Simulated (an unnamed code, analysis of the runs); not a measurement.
# Scatterers in a linear Cu chain, part 3 of 3

Which defect blocks the current most, and in which spin?

unnamed code; DFT PBEsol, plane waves, PAW; relaxation of a chain's period (the session's first sound run).

So far, conductance of the junction (G₀): step 5 (transmission between the leads, 13 atoms, spin collinear) 0.702; step 8 (transmission between the leads, 13 atoms, spin none) 0.983.

### Step 11. Transmission, 14 atoms, spin collinear

This step: DFT PBEsol, plane waves, PAW; transmission of a junction in a chain (unnamed code).

The transmission is computed for this geometry, now with spin, unlike the transmission run before, since moments are present or seeded here.

input.yaml

```yaml
crystal:
  lattice:
    - [7.5, 0.0, 0.0]
    - [0.0, 7.5, 0.0]
    - [0.0, 0.0, 30.7205990335]
  atoms:
    - { symbol: Cu, position: [0.5, 0.5, 0.0] }
    - { symbol: Cu, position: [0.5, 0.5, 0.073413029] }
    - { symbol: Cu, position: [0.5, 0.5, 0.146826058] }
    - { symbol: Cu, position: [0.5, 0.5, 0.220239088] }
    - { symbol: Cu, position: [0.5, 0.5, 0.2944620073] }
    - { symbol: Cu, position: [0.5, 0.5, 0.3692769085] }
    - { symbol: Cu, position: [0.5, 0.5, 0.443897822], spin: 0.28 }
    - { symbol: Cu, position: [0.5, 0.5, 0.5561498308], spin: 0.28 }
    - { symbol: Cu, position: [0.5, 0.5, 0.6307638283] }
    - { symbol: Cu, position: [0.5, 0.5, 0.7055421023] }
    - { symbol: Cu, position: [0.5, 0.5, 0.779760912] }
    - { symbol: Cu, position: [0.5, 0.5, 0.853173942] }
    - { symbol: Cu, position: [0.5, 0.5, 0.926586971] }
    - { symbol: "N", position: [0.5, 0.5, 0.5000080554], spin: 0.81 }
magnetization:
  spin_polarized: true
kpoints:
  mp_grid: { grid: [1, 1, 4] }
scf:
  occupations: { method: fermi_dirac, width: 0.05 }
hamiltonian:
  xc: pbesol
output:
  transmission:
    e_range: [-2, 2]
    de: 0.035
    kmesh: [1, 1]
    reduced_basis: true
    leads: [[12, 0]]
  dos: { projected: true, e_range: [-4, 3] }
  write_potential: true
  write_density: true
  volumetric_format: npy
```

Run with:

```sh
$ dft run input.yaml --threads 4 --pin off --max-ram 8192MiB --backend cpu --events-out ev --progress --plain --runs-dir out
```

Elapsed: 1.9 min, on 4 threads of Intel Xeon Platinum 8375C at 2.90GHz (Ice Lake), shared host; peak memory 4.6 GiB; 7 min of CPU time.

Numbers from this step:

```yaml
energy_at_zero_smearing: -85999.7539 eV
total_moment: 1.958 μB
absolute_moment: 2.512 μB
transmission_at_the_energy_nearest_the_fermi_level_spin_up: 0.5386
transmission_at_the_energy_nearest_the_fermi_level_spin_down: 0.8304
step_of_the_lead_s_hamiltonian: 19 meV
conductance_of_the_junction: 0.7131 G₀
```

Table of transmission by energy, zero at the Fermi level:

| energy (eV) | spin up | spin down |
| --- | --- | --- |
| -2.00 | 0.894 | 0.838 |
| -1.90 | 0.641 | 0.972 |
| -1.79 | 0.385 | 0.981 |
| -1.69 | 0.408 | 0.798 |
| -1.58 | 0.924 | 0.672 |
| -1.54 | 1.00 | 0.664 |
| -1.48 | 0.930 | 0.610 |
| -1.37 | 0.673 | 0.392 |
| -1.23 | 0.668 | 0.222 |
| -1.12 | 1.07 | 0.282 |
| -1.02 | 2.01 | 1.31 |
| -0.92 | 2.40 | 1.43 |
| -0.81 | 2.20 | 1.48 |
| -0.70 | 1.89 | 1.30 |
| -0.60 | 1.81 | 1.08 |
| -0.49 | 2.00 | 0.984 |
| -0.39 | 2.43 | 0.985 |
| -0.32 | 2.73 | 0.992 |
| -0.28 | 2.71 | 0.992 |
| -0.18 | 1.74 | 0.981 |
| -0.07 | 1.88 | 0.871 |
| -0.01 | 0.539 | 0.830 |
| 0.07 | 0.480 | 0.782 |
| 0.17 | 0.410 | 0.704 |
| 0.28 | 0.360 | 0.629 |
| 0.38 | 0.323 | 0.563 |
| 0.48 | 0.296 | 0.507 |
| 0.59 | 0.276 | 0.460 |
| 0.69 | 0.260 | 0.422 |
| 0.80 | 0.247 | 0.390 |
| 0.91 | 0.236 | 0.364 |
| 1.01 | 0.227 | 0.341 |
| 1.11 | 0.218 | 0.323 |
| 1.22 | 0.210 | 0.307 |
| 1.36 | 0.200 | 0.289 |
| 1.47 | 0.193 | 0.277 |
| 1.57 | 0.186 | 0.267 |
| 1.68 | 0.180 | 0.257 |
| 1.78 | 0.174 | 0.247 |
| 1.89 | 0.168 | 0.238 |
| 1.99 | 0.162 | 0.229 |

Open channels of the lead against energy, zero at the Fermi level:

```
energy (eV)  spin up  spin down
     -2.000        1          1
     -1.790        3          3
     -1.615        3          3
     -1.405        3          3
     -1.195        3          3
     -0.985        4          4
     -0.810        6          6
     -0.600        6          6
     -0.390        4          4
     -0.215        4          4
     -0.005        1          1
      0.205        1          1
      0.415        1          1
      0.590        1          1
      0.800        1          1
      1.010        1          1
      1.185        1          1
      1.395        1          1
      1.605        1          1
      1.815        1          1
```

Projected DOS an atom over height of the atomic layer and energy from the Fermi level. Layers: Cu Cu Cu Cu Cu Cu Cu N Cu Cu Cu Cu Cu Cu (hydrogen named only where alone); broadened by a Gaussian of 0.15 eV, since few k-points sample the long cell.

Ten even steps from '0' (0.0 states/eV) to '9' (11.6 states/eV), each cell a mean:
```
00000000000000
00000001000000
00000002000000
00000000000000
00000000000000
10100000000010
22332101012332
44475401045744
78788900098878
77858710178587
43333410143333
22212230322122
22223270723222
22211050501122
00000020200000
00000020200000
00000020200000
00000010100000
00000000000000
00000000000000
00000001000000
00000011100000
```
Columns: height of the atomic layer (Å) from 0 to 28.5 (not evenly spaced); rows upwards: energy from the Fermi level (eV) from -3.98 to 1.47.

The conductance is 0.713 G₀, with 1 spin-up and 1 spin-down channels open in the lead. The lead's Hamiltonian steps by 19.0 meV, which the program lets pass, though it counts in the error estimate. The largest term of the program's error estimate is 26 %.

### Step 12. Landauer integrals, 14 atoms

This step: Landauer integrals over the computed T(E), interpolated linearly between its energies (analysis of the runs above).

This step gave:

- conductance at 300 K, interpolated from T(E): 0.7399 G₀
- thermopower at 300 K: 28.41 μV/K
- Lorenz number over L0: 1.138
- spin polarisation of the transmission: -21.51 %

T(E) held rigid; rough near sharp steps of T(E). The conductance at 300 K by shift of the leads' level:

```csv
shift of the leads' level (eV),conductance at 300 K (G₀)
-1.65,0.672
-1.55,0.794
-1.40,0.604
-1.30,0.466
-1.20,0.511
-1.10,0.967
-0.95,1.83
-0.85,1.87
-0.75,1.70
-0.65,1.51
-0.50,1.50
-0.40,1.68
-0.30,1.79
-0.15,1.30
-0.05,0.956
0.05,0.652
0.15,0.572
0.30,0.482
0.40,0.435
0.50,0.397
0.65,0.353
0.75,0.329
0.85,0.310
0.95,0.293
1.10,0.272
1.20,0.261
1.30,0.250
1.40,0.241
1.55,0.228
1.65,0.220
```

T(E) held rigid; rough near sharp steps of T(E). Table of thermopower at 300 K by shift of the leads' level:

```
shift of the leads' level (eV)  thermopower at 300 K (μV/K)
                          -1.6                        -12.3
                          -1.4                         22.6
                          -1.2                        -28.0
                          -1.0                        -19.7
                          -0.8                         6.85
                          -0.6                         2.51
                          -0.4                        -8.37
                          -0.2                         19.3
                           0.0                         28.4
                           0.2                         8.48
                           0.4                         7.12
                           0.6                         5.66
                           0.8                         4.49
                           1.0                         3.65
                           1.2                         3.08
                           1.4                         2.73
                           1.6                         2.56
```

The two levels move by half the bias each and T(E) is held rigid. The current from the zero-bias T(E) by bias:

| bias (V) | current from the zero-bias T(E) (μA) |
| --- | --- |
| 0.000 | 0 |
| 0.100 | 5.91 |
| 0.200 | 12.5 |
| 0.300 | 19.6 |
| 0.400 | 27.1 |
| 0.500 | 35.2 |
| 0.600 | 43.9 |
| 0.700 | 52.7 |
| 0.800 | 61.1 |
| 0.900 | 69.1 |
| 1.000 | 76.6 |
| 1.100 | 83.8 |
| 1.200 | 90.9 |
| 1.300 | 98.1 |
| 1.400 | 105 |
| 1.500 | 113 |
| 1.600 | 121 |
| 1.700 | 130 |
| 1.800 | 138 |
| 1.900 | 146 |
| 2.000 | 154 |

The thermopower is 28.4 μV/K. The Lorenz ratio is 1.14, where the Wiedemann-Franz law gives 1. Moving the level by up to 0.1 eV either way gives 10.0 to 36 μV/K.

### Step 13. What came out

| Property | Result |
| --- | --- |
| conductance of the perfect wire | 1.11 G₀ |
| conductance, two Cu replaced by Cr, 2 periods apart | 0.702 G₀ |
| thermopower, two Cu replaced by Cr, 2 periods apart | 17.4 μV/K |
| spin polarisation of T at the Fermi level, two Cu replaced by Cr, 2 periods apart | 46.6 % |
| conductance, one Cu replaced by Tl | 0.983 G₀ |
| thermopower, one Cu replaced by Tl | 0.386 μV/K |
| conductance, N set into the chain | 0.713 G₀ |
| thermopower, N set into the chain | 28.4 μV/K |
| spin polarisation of T at the Fermi level, N set into the chain | -21.5 % |

What this shows: The lowest conductance comes with two Cu replaced by Cr, 2 periods apart (0.702 G₀) and the highest with one Cu replaced by Tl (0.983 G₀). With two Cu replaced by Cr, 2 periods apart, 54 % of the conductance of that run's own lead (1.30 G₀) is left, but 63 % of the perfect wire's own run (1.11 G₀): the two leads differ, so the share is not well defined. With one Cu replaced by Tl, 89 % of the conductance of that run's own lead (1.11 G₀) is left, so it scatters little at the Fermi level. With N set into the chain, 66 % of the conductance of that run's own lead (1.08 G₀) is left. A plain interpolation of the computed T(E) gives 0.740 G₀ for that run; the program's 0.713 G₀ comes from its own average, which also places band edges between the computed energies. Transport is coherent and elastic here: the atoms are frozen, so scattering by vibrations plays no part. In 1 junction run the lead taken from the cell conducts 1.30 G₀ against 1.11 G₀ for the perfect chain's own run, a sign of another magnetic state or a shifted level there. Spin-orbit coupling is left out, which matters for the bands of heavy atoms. No search over magnetic orders was made; another may lie lower. In 1 run the program finds the step of the lead's Hamiltonian too large, so longer leads may change the transmission. One term of the program's error estimate for a conductance, of a junction or of the perfect wire, reaches 40 % in this session. A cell with an odd number of electrons ran without spin; a level of the scatterer near the Fermi level could split if spin were allowed. Conductances of a perfect chain off the multiples of half a G0 come from band edges within the thermal window; the square box also splits pairs of bands that an isolated chain keeps degenerate, which moves such edges. The lead's cell of one atom keeps the chain straight and evenly spaced; a zigzag or dimerised form may lie lower.

[Logs are printed without paths, hosts, clocks, repeated set-up lines and the standing remarks that a program may print on its own settings, such as how far it seeks lower states.]

[Hosts, paths, dates, database ids (printed as entryN), source tags and the programs' standing remarks are cut or masked in the printed files.]
